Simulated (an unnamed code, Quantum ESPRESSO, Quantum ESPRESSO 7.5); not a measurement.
# Mo(110), 4 layers, one monolayer of Na on longbridge sites against a metal electrode

Wanted: the capacitance of Mo(110), 4 layers, one monolayer of Na on longbridge sites by the effective screening medium.

Calculated with Quantum ESPRESSO 7.5; plane-wave DFT, PBE, GBRV ultrasoft pseudopotentials (geometry by the unnamed code with PAW datasets; geometry under PBE).

**1. Starting point**

The cell holds 5 atoms: 4 Mo and 1 Na. Its edges and angles: a = 2.728 Å, b = 2.728 Å, c = 24.682 Å, α = 90.0°, β = 90.0°, γ = 70.5°. It derives from Mo. Vacuum lies along c.

**2. Geometry from the unnamed code**

The geometry comes first, from a plane-wave PAW code, so that the later runs on this slab share one structure.

Input file input.yaml:

```yaml
crystal:
  lattice:
    - [2.2273863607, -1.575, 0.0]
    - [2.2273863607, 1.575, 0.0]
    - [0.0, 0.0, 24.6821590822]
  atoms:
    - { symbol: Mo, position: [0.0, 0.0, 0.3160177347] }
    - { symbol: Mo, position: [0.5, 0.5, 0.4062605029] }
    - { symbol: Mo, position: [0.0, 0.0, 0.4965032711] }
    - { symbol: Mo, position: [0.5, 0.5, 0.5867460393] }
    - { symbol: Na, position: [0.0, 0.0, 0.6996034867] }
kpoints:
  mp_grid: { grid: [10, 10, 1] }
hamiltonian:
  xc: pbe
scf:
  occupations: { method: fermi_dirac, width: 0.1 }
  convergence: { dr2_threshold: 1.0e-08 }
efield:
  axis: 3
  dipole_correction: true
  ramp_position: 0.97
  ramp_width: 0.04
relax:
  f_tol: 0.01
  constraints: [{ sites: [0, 1] }]
output:
  write_potential: true
  write_density: true
  volumetric_format: npy
```

Command:

```console
> dft run input.yaml --threads 4 --pin off --max-ram 8192MiB --backend cpu --events-out ev --progress --plain --runs-dir out
```

Numbers of over 12 decimals in the logs are rounded to 6 here.

The program printed:

```text
Engine: dft, aarch64-unknown-linux-gnu
Pseudopotentials: kind: paw
Pseudopotential: Mo, paw, valence charge 14, recommended cutoff 420 eV (normal), Mo.paw
Pseudopotential: Na, paw, valence charge 9, recommended cutoff 420 eV (normal), Na.paw
Functional definition: PBE
  parameter kappa = 0.804
  parameter beta = 0.066725
  exchange = pbe_x(kappa = kappa, mu = beta*pi^2/3)
  correlation = pbe_c(beta = beta)
Crystal: 5 atoms, lattice volume = 173.177 Å³
Basis set: ecut = 420 eV, 3445 PW (Γ), exchange–correlation on 40×40×360 points (8 copies of the dense FFT grid, shifted against one another)
Bands: 39, of which v1, the nominal top of the filled ones, is band 33 counted from 1 (32 counted from 0)
Symmetry: 4 space group operations
Space group: Cmm2 (ITA 35), of the structure as read, at distance tolerance 5.6e-5 Å
k-points: 31 of 100
Non-local potential: Mo, projectors of the file, l = 0: 3, l = 1: 2, l = 2: 2, l = 3: 1
Non-local potential: Na, projectors of the file, l = 0: 3, l = 1: 2, l = 2: 1
PAW form: soft (Blöchl's): semilocal exchange-correlation on the pseudo side does not see the compensation charge
PAW one-centre angular grid: Mo, 590 points (default); XC on 64 Gauss nodes
PAW one-centre angular grid: Na, 110 points (default); XC on 64 Gauss nodes
Initial density: superposition of atomic densities (neutral atoms: chi_scale 0, normalization atom), corrected by the library's trained network
Initial wavefunctions: pseudopotential atomic-orbital guess
Functional: x = pbe(κ = 0.804, μ = 0.219515), c = pbe(β = 0.066725)
SCF iter   1: F=—  HF=-21308.284515 eV  |F-HF|=—  |Δ(HF+E_count)|=         —  Δρ=1.34e-2  dr2=1.82e1  ethr=1.77e-3  p=0.094 e·Å  D=9.84e-2 V/Å  ΔV_dip=-2.43 eV  dr2_dipole=1.50e1  V_vac-E_F(+/−)=2.74/5.18 eV  ⟨swp⟩=8.2  Hψ=11781  notcnv=0
efield: sawtooth ramp at fractional position 0.9700 (set: `efield.ramp_position`, or a place that a band, a saddle search or an elastic batch's reference lends), width 0.0400; the density the first Hamiltonian is built on has a dipole p = 0.094 e·Å; the dipole correction subtracts the counter field D = 9.84e-2 V/Å, which shifts the + side's vacuum level by -2.43 eV against the − side's; the planar-averaged density in the ramp window peaks in size at 2.6e-4 e/Å³
automatic band count: the SCF goes on with 45 bands, as 39 were too few: the levels above may hold too much charge
preconditioner: auto → LDOS  [metal: Δε(μ)=0.075 eV  Ē_g=4.912 eV  σ=0.100 eV  W_gap=0.18  n_scr=18 (ndim 8)  ℏωp=14.1 eV  f_vac=0.471  D(μ)=3.52/eV (n_scr^D=14)  β→1.0]
SCF iter   2: F=—  HF=-21307.976640 eV  |F-HF|=—  |Δ(HF+E_count)|=   3.08e-1  Δρ=4.31e-3  dr2=7.17e-1  ethr=1.77e-3  p=0.041 e·Å  D=4.27e-2 V/Å  ΔV_dip=-1.05 eV  dr2_dipole=4.62e-1  V_vac-E_F(+/−)=3.57/4.62 eV  ⟨swp⟩=2.0  Hψ=1853  notcnv=0  defer=20
SCF iter   3: F=—  HF=-21307.969070 eV  |F-HF|=—  |Δ(HF+E_count)|=   7.57e-3  Δρ=1.29e-3  dr2=1.79e-2  ethr=1.10e-3  p=0.047 e·Å  D=4.95e-2 V/Å  ΔV_dip=-1.22 eV  dr2_dipole=8.99e-3  V_vac-E_F(+/−)=3.49/4.71 eV  ⟨swp⟩=2.0  Hψ=1607  notcnv=0  defer=23
SCF iter   4: F=—  HF=-21307.966511 eV  |F-HF|=—  |Δ(HF+E_count)|=   2.56e-3  Δρ=2.96e-4  dr2=1.24e-3  ethr=2.76e-5  p=0.046 e·Å  D=4.80e-2 V/Å  ΔV_dip=-1.18 eV  dr2_dipole=5.12e-4  V_vac-E_F(+/−)=3.51/4.69 eV  ⟨swp⟩=1.9  Hψ=1738  notcnv=0  defer=23
SCF iter   5: F=—  HF=-21307.966428 eV  |F-HF|=—  |Δ(HF+E_count)|=   8.31e-5  Δρ=1.31e-4  dr2=2.02e-4  ethr=1.91e-6  p=0.045 e·Å  D=4.71e-2 V/Å  ΔV_dip=-1.16 eV  dr2_dipole=2.74e-5  V_vac-E_F(+/−)=3.53/4.69 eV  ⟨swp⟩=2.0  Hψ=1850  notcnv=0  defer=23
SCF iter   6: F=—  HF=-21307.966419 eV  |F-HF|=—  |Δ(HF+E_count)|=   9.36e-6  Δρ=3.29e-5  dr2=1.26e-5  ethr=3.10e-7  p=0.045 e·Å  D=4.68e-2 V/Å  ΔV_dip=-1.16 eV  dr2_dipole=3.29e-6  V_vac-E_F(+/−)=3.53/4.69 eV  ⟨swp⟩=2.0  Hψ=1781  notcnv=0  defer=23
SCF iter   7: F=—  HF=-21307.966412 eV  |F-HF|=—  |Δ(HF+E_count)|=   6.93e-6  Δρ=1.45e-5  dr2=1.05e-6  ethr=1.93e-8  p=0.045 e·Å  D=4.67e-2 V/Å  ΔV_dip=-1.15 eV  dr2_dipole=2.31e-7  V_vac-E_F(+/−)=3.53/4.69 eV  ⟨swp⟩=2.0  Hψ=1852  notcnv=0  defer=23
SCF iter   8: F=—  HF=-21307.966478 eV  |F-HF|=—  |Δ(HF+E_count)|=   6.59e-5  Δρ=5.70e-6  dr2=2.63e-7  ethr=1.61e-9  p=0.045 e·Å  D=4.66e-2 V/Å  ΔV_dip=-1.15 eV  dr2_dipole=1.33e-7  V_vac-E_F(+/−)=3.54/4.69 eV  ⟨swp⟩=3.1  Hψ=2464  notcnv=0  defer=20
SCF iter   9: F=—  HF=-21307.966478 eV  |F-HF|=—  |Δ(HF+E_count)|=   1.42e-8  Δρ=2.87e-6  dr2=3.47e-8  ethr=4.04e-10  p=0.045 e·Å  D=4.65e-2 V/Å  ΔV_dip=-1.15 eV  dr2_dipole=5.73e-9  V_vac-E_F(+/−)=3.54/4.69 eV  ⟨swp⟩=2.2  Hψ=1924  notcnv=0  defer=20
SCF iter  10: F=-21307.966478 eV  HF=-21307.966478 eV  |F-HF|=4.66e-9  |Δ(HF+E_count)|=   2.39e-8  Δρ=1.08e-6  dr2=2.63e-9  ethr=1.54e-11  p=0.045 e·Å  D=4.65e-2 V/Å  ΔV_dip=-1.15 eV  dr2_dipole=5.26e-10  V_vac-E_F(+/−)=3.54/4.69 eV  ⟨swp⟩=9.9  Hψ=8449  notcnv=0
WARN: efield: at this solve's end the planar-averaged density reaches 1.43e-5 e/Å³ inside the ramp window [0.9295, 0.0505] (bound 1e-5 e/Å³), and -5.31e-6 e/Å³ on another of its planes; by the running means of the window's planes the mean density over a ramp is at most 1.22e-5 e/Å³, which is held to the bound (the quickstart, § The vacuum guard, A window that rings); the window's nearer edge stands 5.67 Å from this s [...]
SCF 1 converged in 10 iterations: F = -21307.966478 eV  dr2 = 2.63e-9
  greatest PAW one-centre occupation: 0.999 electrons in one spin orbital (limit 2), on the Na atom at site 4 (counted from 0), in its partial waves of l = 0
relax step   1: F+E_penalty+E_count = -21307.96647768 eV  Δ(F+E_penalty+E_count) = +0.000e0 eV  max|allowed force component| = 3.577e-1 eV/Å  Δτ_max = 0.0000 Å  (10 SCF iters, accepted)
Bands: 45, of which v1, the nominal top of the filled ones, is band 33 counted from 1 (32 counted from 0)
Initial density: handed on by an earlier stage of this run
Initial wavefunctions: those handed on with the density
iter 1 solved again at ethr=1.32e-4 eV; its pass at ethr=3.10e-3 eV (dr2=8.59e-2 eV) is discarded
SCF iter   1: F=—  HF=-21307.967927 eV  |F-HF|=—  |Δ(HF+E_count)|=         —  Δρ=4.08e-3  dr2=8.06e-2  ethr=1.32e-4  p=0.045 e·Å  D=4.65e-2 V/Å  ΔV_dip=-1.15 eV  dr2_dipole=3.45e-3  V_vac-E_F(+/−)=3.53/4.68 eV  ⟨swp⟩=1.4  Hψ=4275  notcnv=0  defer=22
[...]
WARN: efield: at this solve's end the planar-averaged density reaches 1.06e-5 e/Å³ inside the ramp window [0.9295, 0.0505] (bound 1e-5 e/Å³), and -3.95e-6 e/Å³ on another of its planes; the window's nearer edge stands 5.70 Å from this solve's nearest atom along the axis. Its work functions, free energy, forces, stress, dipole, levels and responses can be off, and this figure does not tell by how much. A short vacuum, a low `basis.ecutwfc` or `basis.ecutrho_ratio` and negative occupations (`scf.occupations.method`) can put density there. See the manual's quickstart, § The vacuum guard
SCF 3 converged in 8 iterations: F = -21307.972676 eV  dr2 = 5.33e-9
relax step   3: F+E_penalty+E_count = -21307.97267622 eV  Δ(F+E_penalty+E_count) = -6.199e-3 eV  max|allowed force component| = 6.527e-2 eV/Å  Δτ_max = 0.0276 Å  (8 SCF iters, accepted)
SCF iter   1: F=—  HF=-21307.973039 eV  |F-HF|=—  |Δ(HF+E_count)|=         —  Δρ=5.12e-4  dr2=6.35e-3  ethr=4.27e-5  p=0.046 e·Å  D=4.77e-2 V/Å  ΔV_dip=-1.18 eV  dr2_dipole=1.26e-3  V_vac-E_F(+/−)=3.51/4.68 eV  ⟨swp⟩=2.5  Hψ=2453  notcnv=0  defer=21
efield: sawtooth ramp at fractional position 0.9700 (set: `efield.ramp_position`, or a place that a band, a saddle search or an elastic batch's reference lends), width 0.0400; the density the first Hamiltonian is built on has a dipole p = 0.046 e·Å; the dipole correction subtracts the counter field D = 4.77e-2 V/Å, which shifts the + side's vacuum level by -1.18 eV against the − side's; the planar-averaged density in the ramp window peaks in size at 1.2e-5 e/Å³
preconditioner: auto → LDOS  [metal: Δε(μ)=0.006 eV  Ē_g=5.018 eV  σ=0.100 eV  W_gap=0.01  n_scr=18 (ndim 8)  ℏωp=14.1 eV  f_vac=0.469  D(μ)=4.30/eV (n_scr^D=16)  β→1.0]
SCF iter   2: F=—  HF=-21307.972896 eV  |F-HF|=—  |Δ(HF+E_count)|=   1.44e-4  Δρ=1.15e-4  dr2=1.86e-4  ethr=9.77e-6  p=0.045 e·Å  D=4.75e-2 V/Å  ΔV_dip=-1.17 eV  dr2_dipole=7.91e-5  V_vac-E_F(+/−)=3.51/4.69 eV  ⟨swp⟩=1.0  Hψ=1644  notcnv=0  defer=20
SCF iter   3: F=—  HF=-21307.972891 eV  |F-HF|=—  |Δ(HF+E_count)|=   4.83e-6  Δρ=6.48e-5  dr2=2.46e-5  ethr=2.86e-7  p=0.045 e·Å  D=4.74e-2 V/Å  ΔV_dip=-1.17 eV  dr2_dipole=2.99e-6  V_vac-E_F(+/−)=3.52/4.69 eV  ⟨swp⟩=2.0  Hψ=1792  notcnv=0  defer=20
SCF iter   4: F=—  HF=-21307.972887 eV  |F-HF|=—  |Δ(HF+E_count)|=   4.25e-6  Δρ=2.98e-5  dr2=6.94e-6  ethr=3.79e-8  p=0.045 e·Å  D=4.74e-2 V/Å  ΔV_dip=-1.17 eV  dr2_dipole=6.35e-7  V_vac-E_F(+/−)=3.52/4.69 eV  ⟨swp⟩=2.7  Hψ=2509  notcnv=0  defer=20
SCF iter   5: F=—  HF=-21307.972953 eV  |F-HF|=—  |Δ(HF+E_count)|=   6.64e-5  Δρ=1.12e-5  dr2=9.63e-7  ethr=1.07e-8  p=0.045 e·Å  D=4.73e-2 V/Å  ΔV_dip=-1.17 eV  dr2_dipole=5.93e-8  V_vac-E_F(+/−)=3.52/4.69 eV  ⟨swp⟩=2.0  Hψ=1701  notcnv=0  defer=20
SCF iter   6: F=—  HF=-21307.972953 eV  |F-HF|=—  |Δ(HF+E_count)|=   2.87e-8  Δρ=2.40e-6  dr2=3.06e-8  ethr=1.48e-9  p=0.045 e·Å  D=4.73e-2 V/Å  ΔV_dip=-1.17 eV  dr2_dipole=1.39e-10  V_vac-E_F(+/−)=3.52/4.69 eV  ⟨swp⟩=2.0  Hψ=1636  notcnv=0  defer=20
SCF iter   7: F=-21307.972953 eV  HF=-21307.972953 eV  |F-HF|=4.51e-10  |Δ(HF+E_count)|=   4.77e-9  Δρ=6.61e-7  dr2=1.56e-9  ethr=1.54e-11  p=0.045 e·Å  D=4.73e-2 V/Å  ΔV_dip=-1.17 eV  dr2_dipole=3.39e-11  V_vac-E_F(+/−)=3.52/4.69 eV  ⟨swp⟩=10.0  Hψ=8876  notcnv=0
WARN: efield: at this solve's end the planar-averaged density reaches 1.20e-5 e/Å³ inside the ramp window [0.9295, 0.0505] (bound 1e-5 e/Å³), and -3.66e-6 e/Å³ on another of its planes; by the running means of the window's planes the mean density over a ramp is at most 1.13e-5 e/Å³, which is held to the bound (the quickstart, § The vacuum guard, A window that rings); the window's nearer edge stands 5.69 Å from this s [...]
SCF 4 converged in 7 iterations: F = -21307.972953 eV  dr2 = 1.56e-9
relax step   4: F+E_penalty+E_count = -21307.97295293 eV  Δ(F+E_penalty+E_count) = -2.767e-4 eV  max|allowed force component| = 1.741e-3 eV/Å  Δτ_max = 0.0139 Å  (7 SCF iters, accepted)
NSCF: frozen V_eff on 31 k-points
the band table was solved once a step of the walk had ended and its energy, with any forces and stress, was formed, with the checks that follow a solve (6641 applications of the Hamiltonian). They found nothing against the state; the energy, forces and stress were not computed again (output.eigenvalues in the input reference)
WARN: The output density's exchange-correlation potential varies sharply where the density is thin. Do not read a vacuum level from v_tot or v_xc, or from such a field of the output density. On a cell that repeats whose density bears no net charge and no dipole along the vacuum's axis use v_es (v_loc + v_h of the components); under efield.dipole_correction with no amplitude use v_es + v_field, which holds any externa [...]
SCF converged after 7 iterations
Free energy (F): -21307.972953 eV
Harris-Foulkes:  -21307.972953 eV  (|F-HF|=4.51e-10)
Internal energy: -21307.830257 eV  (E = F + TS)
E sigma→0 (E₀):  -21307.901605 eV
Entropy (-TS):   -0.142696 eV (-28.539 meV/atom)
Fermi energy:    6.153166 eV
Dipole field:    D = 0.047318 V/Å  (p = 0.045285 e·Å, saw-weighted, corrected)
Work function:   Φ+ = 3.5186 eV   Φ− = 4.6867 eV
Levels:          The Fermi level and band energies are counted from a zero that moves with the ramp; work functions are not
Vacuum region:   at the solve's end the planar-averaged density reaches 1.20e-5 e/Å³ inside the ramp window [0.9295, 0.0505] (bound 1e-5 e/Å³), and -3.66e-6 e/Å³ on another of its planes; by the running means of the window's planes the mean density over a ramp is at most 1.13e-5 e/Å³, which is held to the bound (the quickstart, § The vacuum guard, A window that rings)
--- Per-component energies (eV) ---
  E_band       = -1251.443539
  E_kinetic    = 1880.749373
  E_local      = -74833.948416  (includes V_loc(G=0)·N_el)
  E_nonlocal   = 688.400523
  E_hartree    = 36295.588107
  E_xc         = -770.208816
  E_vxc        = -962.431075  (∫ρ·V_xc dr)
  E_paw        = -13068.351412  (= ΣΔE_a)
  E_vpaw       = -615.729552  (= ΣTr[D̂ρ^β])
  E_aug_tail   = 0.000140  (compensation charges beyond the density's cutoff)
  E_efield     = 0.001071  (sawtooth field / dipole correction)
  E_vefield    = 0.335779  (∫n·V_field dr)
  E_ewald      = 28499.939173
  E_smearing   = -0.142696  (= −TS)
  E_closure    = 0.000000  (closes the sum)
  Σ components = -21307.972953   (vs F -21307.972953, Δ=0.00e0)
--- Forces (eV/Å), atoms counted from 1 ---
  atom   1  Mo     0.00000000     0.00000000     0.46607301
  atom   2  Mo     0.00000000    -0.00000000    -0.46655294
  atom   3  Mo     0.00000000    -0.00000000    -0.00076709
  atom   4  Mo     0.00000000     0.00000000     0.00174083
  atom   5  Na     0.00000000    -0.00000000    -0.00050963
  max |Σ_I F_I| component: 1.58e-5 eV/Å
--- Band table (eV; the first three rows and the last of 31) ---
  k-point 0: bands = [... 29 lower, 4.7084, 4.7798, 5.1447, 5.2445, 6.0704, 6.5875, 7.0727, 7.3405, ... 8 higher]
  k-point 1: bands = [... 29 lower, 4.4952, 4.7527, 5.1212, 5.4335, 5.8401, 6.3875, 6.8828, 7.1603, ... 8 higher]
  k-point 2: bands = [... 29 lower, 4.4560, 4.6208, 5.0630, 5.3398, 6.0467, 6.3363, 7.1122, 7.1869, ... 8 higher]
  k-point 30: bands = [... 29 lower, 6.4938, 6.5895, 6.9176, 7.1235, 7.4061, 8.5464, 8.9506, 9.0502, ... 8 higher]
--- Relaxed structure (4 steps of the walk, 3 accepted, 0 SCFs on fresh bases) ---
  F+E_penalty+E_count = -21307.97295293 eV   max|allowed force component| = 1.741e-3 eV/Å
  atoms:
    - { symbol: Mo, position: [0.0, 0.0, 0.316018] }
    - { symbol: Mo, position: [0.500000, 0.500000, 0.406261] }
    - { symbol: Mo, position: [-3.036492142603246e-19, 3.036492142603246e-19, 0.497201] }
    - { symbol: Mo, position: [0.500000, 0.500000, 0.585727] }
    - { symbol: Na, position: [2.416706595389342e-19, -2.416706595389342e-19, 0.699048] }
```

The job ended after 17 s (4 threads of Arm Neoverse V2, shared host; peak memory 0.63 GiB; 66 s of CPU time).

Relaxation path:

| step | energy less that of the first step (eV) | largest force component (eV/Å) |
| --- | --- | --- |
| 1 | 0.0000 | 0.3577 |
| 2 | 0.0054 | 0.4207 |
| 3 | -0.0062 | 0.0653 |
| 4 | -0.0065 | 0.0017 |

Relaxation step 2 was tried and not accepted.

The atoms that moved most (Å):

| atom | dx | dy | dz | length |
| --- | --- | --- | --- | --- |
| Mo4 | 0.000 | 0.000 | -0.025 | 0.025 |
| Mo3 | 0.000 | 0.000 | 0.017 | 0.017 |
| Na5 | 0.000 | 0.000 | -0.014 | 0.014 |

The relaxed structure:

```cif
data_structure
_symmetry_space_group_name_H-M 'P 1'
_symmetry_Int_Tables_number 1
_cell_length_a 2.7280
_cell_length_b 2.7280
_cell_length_c 24.6822
_cell_angle_alpha 90.000
_cell_angle_beta 90.000
_cell_angle_gamma 70.529
_cell_volume 173.18
loop_
_atom_site_label
_atom_site_type_symbol
_atom_site_fract_x
_atom_site_fract_y
_atom_site_fract_z
_atom_site_occupancy
Mo1 Mo 0.00000 0.00000 0.31602 1
Mo2 Mo 0.50000 0.50000 0.40626 1
Mo3 Mo 0.00000 0.00000 0.49720 1
Mo4 Mo 0.50000 0.50000 0.58573 1
Na5 Na 0.00000 0.00000 0.69905 1
```

The relaxation lowers the energy by 1 meV an atom. Held were the atoms numbered 1 and 2; the forces quoted are those on the free ones.

This step gave:

- free energy: -21307.9730 eV
- energy at zero smearing: -21307.9016 eV
- smearing term TS: 0.1427 eV
- Fermi energy: 6.153 eV
- symmetry operations: 4
- work function of the upper face: 3.519 eV
- work function of the lower face: 4.687 eV
- dipole along the normal: 0.04528 e·Å

[end of part 1 of 7]

[Logs are printed without paths, hosts, clocks, repeated set-up lines and the standing remarks that a program may print on its own settings, such as how far it seeks lower states.]

[Hosts, paths, dates, database ids (printed as entryN), source tags and the programs' standing remarks are cut or masked in the printed files.]

[Maps of the electrostatic potential energy from the unnamed code leave out the sawtooth potential of an applied field or a dipole correction, so their vacuum need not be flat; planar profiles and work functions include it.]
